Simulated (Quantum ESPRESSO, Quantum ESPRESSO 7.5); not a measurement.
## Conductance against width: vacuum gaps between two Mo(100) faces

Aim: how the conductance falls as the barrier grows, for vacuum gaps between two Mo(100) faces.

Calculated with Quantum ESPRESSO 7.5; plane-wave DFT, PBE, PseudoDojo norm-conserving pseudopotentials.

Report form: the programs' logs are mostly left out.

**1. Set-up**

The cell holds 20 atoms: 20 Mo. Cell: a = 3.160 Å, b = 3.160 Å, c = 33.020 Å, α = 90.0°, β = 90.0°, γ = 90.0°. It derives from Mo. Regions: left lead, 10 atoms (10 Mo); right lead, 10 atoms (10 Mo). The structure is stacked along c, and the current runs across the ab planes.

**2. SCF with pw.x, 3 Å**

One periodic cell holds a stretch of lead, the junction and more lead; the atoms stay as built.

The input, j0.scf.in:

```
&control
  prefix = 'j0.scf'
  outdir = './out'
  pseudo_dir = './pseudo'
  calculation = 'scf'
  tprnfor = .true.
/
&system
  ibrav = 0
  nat = 20
  ntyp = 1
  ecutwfc = 72
  ecutrho = 288
  occupations = 'smearing'
  smearing = 'mv'
  degauss = 0.01
/
&electrons
  conv_thr = 1e-07
  mixing_beta = 0.25
  electron_maxstep = 120
  mixing_mode = 'local-TF'
/
ATOMIC_SPECIES
  Mo  95.9500  Mo.dojo-sr-pbe-0.4.1-standard.upf
CELL_PARAMETERS angstrom
  3.16000000000000 0.00000000000000 0.00000000000000
  0.00000000000000 3.16000000000000 0.00000000000000
  0.00000000000000 0.00000000000000 33.02000000000000
ATOMIC_POSITIONS crystal
  Mo  0.000000000000 0.000000000000 0.000000000000
  Mo  0.500000000000 0.500000000000 0.047849788007
  Mo  0.000000000000 0.000000000000 0.095699576015
  Mo  0.500000000000 0.500000000000 0.143549364022
  Mo  0.000000000000 0.000000000000 0.191399152029
  Mo  0.500000000000 0.500000000000 0.239248940036
  Mo  0.000000000000 0.000000000000 0.287098728044
  Mo  0.500000000000 0.500000000000 0.334948516051
  Mo  0.000000000000 0.000000000000 0.382798304058
  Mo  0.500000000000 0.500000000000 0.430648092065
  Mo  0.000000000000 0.000000000000 0.521502119927
  Mo  0.500000000000 0.500000000000 0.569351907935
  Mo  0.000000000000 0.000000000000 0.617201695942
  Mo  0.500000000000 0.500000000000 0.665051483949
  Mo  0.000000000000 0.000000000000 0.712901271956
  Mo  0.500000000000 0.500000000000 0.760751059964
  Mo  0.000000000000 0.000000000000 0.808600847971
  Mo  0.500000000000 0.500000000000 0.856450635978
  Mo  0.000000000000 0.000000000000 0.904300423985
  Mo  0.500000000000 0.500000000000 0.952150211993
K_POINTS automatic
  8 8 1 0 0 0
```

Run with:

```
OMP_NUM_THREADS=1 mpirun -n 4 pw.x -nk 4 -in j0.scf.in > j0.scf.out
```

It took 12 min on 4 MPI ranks of Arm Neoverse V2, shared host; peak memory 3.1 GiB; 48 min of CPU time.

This step gave:

| Property | Result |
| --- | --- |
| free energy | -38244.5045 eV |
| Fermi energy | 20.04 eV |

The run needed 19 iterations to bring the estimated error under 1e-07 Ry; the largest force on any atom, held or free, is 0.83 eV/Å.

**3. Transmission with pwcond.x, 3 Å**

prefixt takes both regions from one run: the lead from 0 to bdl, the scattering region from bdl to bds (units of alat). ikind = 1 puts the same lead on both sides. The program's T_tot counts both spins in a run without spin; the tables below give T per spin.

The input, j0.cond.in:

```
&inputcond
  outdir = './out'
  prefixt = 'j0.scf'
  tran_file = 'j0.cond.dat'
  bdl = 2.0000000000
  bds = 10.4493670886
  ikind = 1
  ewind = 4.0
  epsproj = 1e-05
  nz1 = 7
  energy0 = 0.4
  denergy = -0.4
/
45
  0.00000000 0.00000000 0.00390625
  0.00000000 0.06250000 0.01562500
  0.00000000 0.12500000 0.01562500
  0.00000000 0.18750000 0.01562500
  0.00000000 0.25000000 0.01562500
  0.00000000 0.31250000 0.01562500
  0.00000000 0.37500000 0.01562500
  0.00000000 0.43750000 0.01562500
  0.00000000 0.50000000 0.00781250
  0.06250000 0.06250000 0.01562500
  0.06250000 0.12500000 0.03125000
  0.06250000 0.18750000 0.03125000
  0.06250000 0.25000000 0.03125000
  0.06250000 0.31250000 0.03125000
  0.06250000 0.37500000 0.03125000
  0.06250000 0.43750000 0.03125000
  0.06250000 0.50000000 0.01562500
  0.12500000 0.12500000 0.01562500
  0.12500000 0.18750000 0.03125000
  0.12500000 0.25000000 0.03125000
  0.12500000 0.31250000 0.03125000
  0.12500000 0.37500000 0.03125000
  0.12500000 0.43750000 0.03125000
  0.12500000 0.50000000 0.01562500
  0.18750000 0.18750000 0.01562500
  0.18750000 0.25000000 0.03125000
  0.18750000 0.31250000 0.03125000
  0.18750000 0.37500000 0.03125000
  0.18750000 0.43750000 0.03125000
  0.18750000 0.50000000 0.01562500
  0.25000000 0.25000000 0.01562500
  0.25000000 0.31250000 0.03125000
  0.25000000 0.37500000 0.03125000
  0.25000000 0.43750000 0.03125000
  0.25000000 0.50000000 0.01562500
  0.31250000 0.31250000 0.01562500
  0.31250000 0.37500000 0.03125000
  0.31250000 0.43750000 0.03125000
  0.31250000 0.50000000 0.01562500
  0.37500000 0.37500000 0.01562500
  0.37500000 0.43750000 0.03125000
  0.37500000 0.50000000 0.01562500
  0.43750000 0.43750000 0.01562500
  0.43750000 0.50000000 0.01562500
  0.50000000 0.50000000 0.00390625
3
```

Run with:

```
OMP_NUM_THREADS=1 mpirun -n 4 pwcond.x -in j0.cond.in > j0.cond.out
```

Run time: 10 min. Hardware: 4 MPI ranks; peak memory 0.7 GiB.

Read from the output:

```
lead channels at the Fermi level, one spin : 1.695
transmission at the Fermi level, one spin  : 0.4441
conductance                                : 0.4441 G₀
```

Per spin; mean over the k mesh across the current. Open channels, zone mean against energy, zero at the Fermi level:

```
energy (eV)  open channels, zone mean
     -0.400                      1.60
      0.000                      1.70
      0.400                      2.26
```

Per spin; mean over the k mesh across the current. Transmission, zone mean against energy, zero at the Fermi level:

```
energy (eV)  transmission, zone mean
     -0.400                    0.498
      0.000                    0.444
      0.400                    0.429
```

At 0.000 eV; k in fractions of b1, b2. Transmission by k point, the first 40 of 45 rows:

```
    k1      k2    weight         t  channels
     0       0  0.003906    0.3188         4
     0  0.0625   0.01562    0.5919         4
     0   0.125   0.01562    0.8407         4
     0  0.1875   0.01562    0.0909         2
     0    0.25   0.01562   0.06583         2
     0  0.3125   0.01562   0.04774         3
     0   0.375   0.01562     1.291         5
     0  0.4375   0.01562     1.247         4
     0     0.5  0.007812     1.304         4
0.0625  0.0625   0.01562    0.7252         4
0.0625   0.125   0.03125     0.878         4
0.0625  0.1875   0.03125    0.1439         2
0.0625    0.25   0.03125    0.1004         2
0.0625  0.3125   0.03125   0.08652         3
0.0625   0.375   0.03125     1.204         3
0.0625  0.4375   0.03125     2.166         5
0.0625     0.5   0.01562     1.242         4
 0.125   0.125   0.01562    0.8836         2
 0.125  0.1875   0.03125     0.835         2
 0.125    0.25   0.03125    0.1049         2
 0.125  0.3125   0.03125         0         0
 0.125   0.375   0.03125    0.9992         1
 0.125  0.4375   0.03125     1.702         4
 0.125     0.5   0.01562       1.7         4
0.1875  0.1875   0.01562    0.6429         1
0.1875    0.25   0.03125         0         0
0.1875  0.3125   0.03125         0         0
0.1875   0.375   0.03125         0         0
0.1875  0.4375   0.03125         0         0
0.1875     0.5   0.01562  0.005007         2
  0.25    0.25   0.01562         0         0
  0.25  0.3125   0.03125         0         0
  0.25   0.375   0.03125         0         0
  0.25  0.4375   0.03125         0         0
  0.25     0.5   0.01562         0         0
0.3125  0.3125   0.01562         0         0
0.3125   0.375   0.03125         0         0
0.3125  0.4375   0.03125         0         0
0.3125     0.5   0.01562         0         0
 0.375   0.375   0.01562         0         0
```

The run is unpolarised; a magnetic state was not tried, may lie lower and would change T.

**4. SCF with pw.x, 4 Å**

The input, j1.scf.in:

```
&control
  prefix = 'j1.scf'
  outdir = './out'
  pseudo_dir = './pseudo'
  calculation = 'scf'
  tprnfor = .true.
/
&system
  ibrav = 0
  nat = 20
  ntyp = 1
  ecutwfc = 72
  ecutrho = 288
  occupations = 'smearing'
  smearing = 'mv'
  degauss = 0.01
/
&electrons
  conv_thr = 1e-07
  mixing_beta = 0.25
  electron_maxstep = 120
  mixing_mode = 'local-TF'
/
ATOMIC_SPECIES
  Mo  95.9500  Mo.dojo-sr-pbe-0.4.1-standard.upf
CELL_PARAMETERS angstrom
  3.16000000000000 0.00000000000000 0.00000000000000
  0.00000000000000 3.16000000000000 0.00000000000000
  0.00000000000000 0.00000000000000 34.02000000000000
ATOMIC_POSITIONS crystal
  Mo  0.000000000000 0.000000000000 0.000000000000
  Mo  0.500000000000 0.500000000000 0.046443268665
  Mo  0.000000000000 0.000000000000 0.092886537331
  Mo  0.500000000000 0.500000000000 0.139329805996
  Mo  0.000000000000 0.000000000000 0.185773074662
  Mo  0.500000000000 0.500000000000 0.232216343327
  Mo  0.000000000000 0.000000000000 0.278659611993
  Mo  0.500000000000 0.500000000000 0.325102880658
  Mo  0.000000000000 0.000000000000 0.371546149324
  Mo  0.500000000000 0.500000000000 0.417989417989
  Mo  0.000000000000 0.000000000000 0.535567313345
  Mo  0.500000000000 0.500000000000 0.582010582011
  Mo  0.000000000000 0.000000000000 0.628453850676
  Mo  0.500000000000 0.500000000000 0.674897119342
  Mo  0.000000000000 0.000000000000 0.721340388007
  Mo  0.500000000000 0.500000000000 0.767783656673
  Mo  0.000000000000 0.000000000000 0.814226925338
  Mo  0.500000000000 0.500000000000 0.860670194004
  Mo  0.000000000000 0.000000000000 0.907113462669
  Mo  0.500000000000 0.500000000000 0.953556731335
K_POINTS automatic
  8 8 1 0 0 0
```

Run with:

```
OMP_NUM_THREADS=1 mpirun -n 4 pw.x -nk 4 -in j1.scf.in > j1.scf.out
```

The job ended after 13 min (4 MPI ranks; peak memory 3.2 GiB).

This step gave:

| Property | Result |
| --- | --- |
| free energy | -38243.4303 eV |
| Fermi energy | 19.34 eV |

**5. The open system, 4 Å**

j1.cond.in is the input of step 3 with these lines changed:

```diff
@@ -2,6 +2,6 @@
   outdir = './out'
-  prefixt = 'j0.scf'
-  tran_file = 'j0.cond.dat'
+  prefixt = 'j1.scf'
+  tran_file = 'j1.cond.dat'
   bdl = 2.0000000000
-  bds = 10.4493670886
+  bds = 10.7658227848
   ikind = 1
```

Run with:

```
OMP_NUM_THREADS=1 mpirun -n 4 pwcond.x -in j1.cond.in > j1.cond.out
```

Run time: 9.8 min. Hardware: 4 MPI ranks; peak memory 0.73 GiB; 39 min of CPU time.

Numbers from this step:

```
lead channels at the Fermi level, one spin : 1.664
transmission at the Fermi level, one spin  : 0.2779
conductance                                : 0.2779 G₀
```

Per spin; mean over the k mesh across the current. The transmission, zone mean by energy, zero at the Fermi level:

```
energy (eV)  transmission, zone mean
     -0.400                    0.269
      0.000                    0.278
      0.400                    0.288
```

The run is unpolarised; a magnetic state was not tried, may lie lower and would change T.

T goes from 0.444 to 0.278, a factor of 1.6.

**6. Ground state, 5 Å**

The input, j2.scf.in:

```
&control
  prefix = 'j2.scf'
  outdir = './out'
  pseudo_dir = './pseudo'
  calculation = 'scf'
  tprnfor = .true.
/
&system
  ibrav = 0
  nat = 20
  ntyp = 1
  ecutwfc = 72
  ecutrho = 288
  occupations = 'smearing'
  smearing = 'mv'
  degauss = 0.01
/
&electrons
  conv_thr = 1e-07
  mixing_beta = 0.25
  electron_maxstep = 120
  mixing_mode = 'local-TF'
/
ATOMIC_SPECIES
  Mo  95.9500  Mo.dojo-sr-pbe-0.4.1-standard.upf
CELL_PARAMETERS angstrom
  3.16000000000000 0.00000000000000 0.00000000000000
  0.00000000000000 3.16000000000000 0.00000000000000
  0.00000000000000 0.00000000000000 35.02000000000000
ATOMIC_POSITIONS crystal
  Mo  0.000000000000 0.000000000000 0.000000000000
  Mo  0.500000000000 0.500000000000 0.045117075957
  Mo  0.000000000000 0.000000000000 0.090234151913
  Mo  0.500000000000 0.500000000000 0.135351227870
  Mo  0.000000000000 0.000000000000 0.180468303826
  Mo  0.500000000000 0.500000000000 0.225585379783
  Mo  0.000000000000 0.000000000000 0.270702455740
  Mo  0.500000000000 0.500000000000 0.315819531696
  Mo  0.000000000000 0.000000000000 0.360936607653
  Mo  0.500000000000 0.500000000000 0.406053683609
  Mo  0.000000000000 0.000000000000 0.548829240434
  Mo  0.500000000000 0.500000000000 0.593946316391
  Mo  0.000000000000 0.000000000000 0.639063392347
  Mo  0.500000000000 0.500000000000 0.684180468304
  Mo  0.000000000000 0.000000000000 0.729297544260
  Mo  0.500000000000 0.500000000000 0.774414620217
  Mo  0.000000000000 0.000000000000 0.819531696174
  Mo  0.500000000000 0.500000000000 0.864648772130
  Mo  0.000000000000 0.000000000000 0.909765848087
  Mo  0.500000000000 0.500000000000 0.954882924043
K_POINTS automatic
  8 8 1 0 0 0
```

Run with:

```
OMP_NUM_THREADS=1 mpirun -n 4 pw.x -nk 4 -in j2.scf.in > j2.scf.out
```

Wall time 16 min (4 MPI ranks); peak memory 3.3 GiB; 65 min of CPU time.

Numbers from this step:

```
free energy  : -38243.0499 eV
Fermi energy : 18.68 eV
```

**7. Transmission with pwcond.x, 5 Å**

j2.cond.in is the input of step 5 with these lines changed:

```diff
@@ -2,6 +2,6 @@
   outdir = './out'
-  prefixt = 'j1.scf'
-  tran_file = 'j1.cond.dat'
+  prefixt = 'j2.scf'
+  tran_file = 'j2.cond.dat'
   bdl = 2.0000000000
-  bds = 10.7658227848
+  bds = 11.0822784810
   ikind = 1
```

Run with:

```
OMP_NUM_THREADS=1 mpirun -n 4 pwcond.x -in j2.cond.in > j2.cond.out
```

Run time: 8.7 min. Hardware: 4 MPI ranks; peak memory 0.69 GiB; 35 min of CPU time.

Read from the output:

```
lead channels at the Fermi level, one spin : 1.602
transmission at the Fermi level, one spin  : 0.1645
conductance                                : 0.1645 G₀
```

Per spin; mean over the k mesh across the current. The transmission, zone mean by energy, zero at the Fermi level:

```
energy (eV)  transmission, zone mean
     -0.400                   0.0970
      0.000                    0.164
      0.400                    0.193
```

At 0.000 eV; k in fractions of b1, b2. Transmission by k point, the first 40 of 45 rows:

```
    k1      k2    weight         t  channels
     0       0  0.003906   2.02e-4         4
     0  0.0625   0.01562    0.1495         4
     0   0.125   0.01562    0.8261         4
     0  0.1875   0.01562   4.36e-5         2
     0    0.25   0.01562   2.51e-5         2
     0  0.3125   0.01562  0.002066         3
     0   0.375   0.01562    0.2127         5
     0  0.4375   0.01562    0.1231         4
     0     0.5  0.007812    0.1013         4
0.0625  0.0625   0.01562    0.3083         4
0.0625   0.125   0.03125     0.792         4
0.0625  0.1875   0.03125     0.374         2
0.0625    0.25   0.03125  0.003211         2
0.0625  0.3125   0.03125  0.004394         3
0.0625   0.375   0.03125    0.2898         2
0.0625  0.4375   0.03125   0.09334         4
0.0625     0.5   0.01562   0.09928         4
 0.125   0.125   0.01562     0.886         2
 0.125  0.1875   0.03125    0.8986         2
 0.125    0.25   0.03125   0.08299         2
 0.125  0.3125   0.03125         0         0
 0.125   0.375   0.03125    0.2834         1
 0.125  0.4375   0.03125    0.5172         3
 0.125     0.5   0.01562    0.1749         4
0.1875  0.1875   0.01562    0.9999         1
0.1875    0.25   0.03125         0         0
0.1875  0.3125   0.03125         0         0
0.1875   0.375   0.03125         0         0
0.1875  0.4375   0.03125         0         0
0.1875     0.5   0.01562   0.00301         2
  0.25    0.25   0.01562         0         0
  0.25  0.3125   0.03125         0         0
  0.25   0.375   0.03125         0         0
  0.25  0.4375   0.03125         0         0
  0.25     0.5   0.01562         0         0
0.3125  0.3125   0.01562         0         0
0.3125   0.375   0.03125         0         0
0.3125  0.4375   0.03125         0         0
0.3125     0.5   0.01562         0         0
 0.375   0.375   0.01562         0         0
```

The run is unpolarised; a magnetic state was not tried, may lie lower and would change T.

T goes from 0.278 to 0.164, a factor of 1.7.

**8. Ground state, 5.5 Å**

The input, j3.scf.in:

```
&control
  prefix = 'j3.scf'
  outdir = './out'
  pseudo_dir = './pseudo'
  calculation = 'scf'
  tprnfor = .true.
/
&system
  ibrav = 0
  nat = 20
  ntyp = 1
  ecutwfc = 72
  ecutrho = 288
  occupations = 'smearing'
  smearing = 'mv'
  degauss = 0.01
/
&electrons
  conv_thr = 1e-07
  mixing_beta = 0.25
  electron_maxstep = 120
  mixing_mode = 'local-TF'
/
ATOMIC_SPECIES
  Mo  95.9500  Mo.dojo-sr-pbe-0.4.1-standard.upf
CELL_PARAMETERS angstrom
  3.16000000000000 0.00000000000000 0.00000000000000
  0.00000000000000 3.16000000000000 0.00000000000000
  0.00000000000000 0.00000000000000 35.52000000000000
ATOMIC_POSITIONS crystal
  Mo  0.000000000000 0.000000000000 0.000000000000
  Mo  0.500000000000 0.500000000000 0.044481981982
  Mo  0.000000000000 0.000000000000 0.088963963964
  Mo  0.500000000000 0.500000000000 0.133445945946
  Mo  0.000000000000 0.000000000000 0.177927927928
  Mo  0.500000000000 0.500000000000 0.222409909910
  Mo  0.000000000000 0.000000000000 0.266891891892
  Mo  0.500000000000 0.500000000000 0.311373873874
  Mo  0.000000000000 0.000000000000 0.355855855856
  Mo  0.500000000000 0.500000000000 0.400337837838
  Mo  0.000000000000 0.000000000000 0.555180180180
  Mo  0.500000000000 0.500000000000 0.599662162162
  Mo  0.000000000000 0.000000000000 0.644144144144
  Mo  0.500000000000 0.500000000000 0.688626126126
  Mo  0.000000000000 0.000000000000 0.733108108108
  Mo  0.500000000000 0.500000000000 0.777590090090
  Mo  0.000000000000 0.000000000000 0.822072072072
  Mo  0.500000000000 0.500000000000 0.866554054054
  Mo  0.000000000000 0.000000000000 0.911036036036
  Mo  0.500000000000 0.500000000000 0.955518018018
K_POINTS automatic
  8 8 1 0 0 0
```

Run with:

```
OMP_NUM_THREADS=1 mpirun -n 4 pw.x -nk 4 -in j3.scf.in > j3.scf.out
```

The job ended after 13 min (4 MPI ranks; peak memory 3.3 GiB).

Read from the output:

```
free energy  : -38242.9729 eV
Fermi energy : 18.36 eV
```

**9. Transmission with pwcond.x, 5.5 Å**

j3.cond.in is the input of step 7 with these lines changed:

```diff
@@ -2,6 +2,6 @@
   outdir = './out'
-  prefixt = 'j2.scf'
-  tran_file = 'j2.cond.dat'
+  prefixt = 'j3.scf'
+  tran_file = 'j3.cond.dat'
   bdl = 2.0000000000
-  bds = 11.0822784810
+  bds = 11.2405063291
   ikind = 1
```

Run with:

```
OMP_NUM_THREADS=1 mpirun -n 4 pwcond.x -in j3.cond.in > j3.cond.out
```

Elapsed: 11 min, on 4 MPI ranks; peak memory 0.71 GiB.

Numbers from this step:

* lead channels at the Fermi level, one spin: 1.633
* transmission at the Fermi level, one spin: 0.1269
* conductance: 0.1269 G₀

Per spin; mean over the k mesh across the current. Transmission, zone mean against energy, zero at the Fermi level:

```
energy (eV)  transmission, zone mean
     -0.400                   0.0883
      0.000                    0.127
      0.400                    0.188
```

The run is unpolarised; a magnetic state was not tried, may lie lower and would change T.

T goes from 0.164 to 0.127, a factor of 1.3.

**10. SCF with pw.x, 6 Å**

The input, j4.scf.in:

```
&control
  prefix = 'j4.scf'
  outdir = './out'
  pseudo_dir = './pseudo'
  calculation = 'scf'
  tprnfor = .true.
/
&system
  ibrav = 0
  nat = 20
  ntyp = 1
  ecutwfc = 72
  ecutrho = 288
  occupations = 'smearing'
  smearing = 'mv'
  degauss = 0.01
/
&electrons
  conv_thr = 1e-07
  mixing_beta = 0.25
  electron_maxstep = 120
  mixing_mode = 'local-TF'
/
ATOMIC_SPECIES
  Mo  95.9500  Mo.dojo-sr-pbe-0.4.1-standard.upf
CELL_PARAMETERS angstrom
  3.16000000000000 0.00000000000000 0.00000000000000
  0.00000000000000 3.16000000000000 0.00000000000000
  0.00000000000000 0.00000000000000 36.02000000000000
ATOMIC_POSITIONS crystal
  Mo  0.000000000000 0.000000000000 0.000000000000
  Mo  0.500000000000 0.500000000000 0.043864519711
  Mo  0.000000000000 0.000000000000 0.087729039423
  Mo  0.500000000000 0.500000000000 0.131593559134
  Mo  0.000000000000 0.000000000000 0.175458078845
  Mo  0.500000000000 0.500000000000 0.219322598556
  Mo  0.000000000000 0.000000000000 0.263187118268
  Mo  0.500000000000 0.500000000000 0.307051637979
  Mo  0.000000000000 0.000000000000 0.350916157690
  Mo  0.500000000000 0.500000000000 0.394780677401
  Mo  0.000000000000 0.000000000000 0.561354802887
  Mo  0.500000000000 0.500000000000 0.605219322599
  Mo  0.000000000000 0.000000000000 0.649083842310
  Mo  0.500000000000 0.500000000000 0.692948362021
  Mo  0.000000000000 0.000000000000 0.736812881732
  Mo  0.500000000000 0.500000000000 0.780677401444
  Mo  0.000000000000 0.000000000000 0.824541921155
  Mo  0.500000000000 0.500000000000 0.868406440866
  Mo  0.000000000000 0.000000000000 0.912270960577
  Mo  0.500000000000 0.500000000000 0.956135480289
K_POINTS automatic
  8 8 1 0 0 0
```

Run with:

```
OMP_NUM_THREADS=1 mpirun -n 4 pw.x -nk 4 -in j4.scf.in > j4.scf.out
```

Elapsed: 14 min, on 4 MPI ranks; peak memory 3.4 GiB.

This step gave:

* free energy: -38242.9320 eV
* Fermi energy: 18.06 eV

**11. Transmission with pwcond.x, 6 Å**

j4.cond.in is the input of step 9 with these lines changed:

```diff
@@ -2,6 +2,6 @@
   outdir = './out'
-  prefixt = 'j3.scf'
-  tran_file = 'j3.cond.dat'
+  prefixt = 'j4.scf'
+  tran_file = 'j4.cond.dat'
   bdl = 2.0000000000
-  bds = 11.2405063291
+  bds = 11.3987341772
   ikind = 1
```

Run with:

```
OMP_NUM_THREADS=1 mpirun -n 4 pwcond.x -in j4.cond.in > j4.cond.out
```

Elapsed: 11 min, on 4 MPI ranks; peak memory 0.7 GiB; 45 min of CPU time.

This step gave:

| Property | Result |
| --- | --- |
| lead channels at the Fermi level, one spin | 1.664 |
| transmission at the Fermi level, one spin | 0.1151 |
| conductance | 0.1151 G₀ |

Per spin; mean over the k mesh across the current. Table of transmission, zone mean by energy, zero at the Fermi level:

```
energy (eV)  transmission, zone mean
     -0.400                   0.0787
      0.000                    0.115
      0.400                    0.214
```

The run is unpolarised; a magnetic state was not tried, may lie lower and would change T.

T goes from 0.127 to 0.115, a factor of 1.1.

(Part 1 of 2 ends here.)

[Logs are printed without paths, hosts, clocks, repeated set-up lines and the standing remarks that a program may print on its own settings, such as how far it seeks lower states.]

[Hosts, paths, dates, database ids (printed as entryN), source tags and the programs' standing remarks are cut or masked in the printed files.]

[Maps of the electrostatic potential energy from the unnamed code leave out the sawtooth potential of an applied field or a dipole correction, so their vacuum need not be flat; planar profiles and work functions include it.]
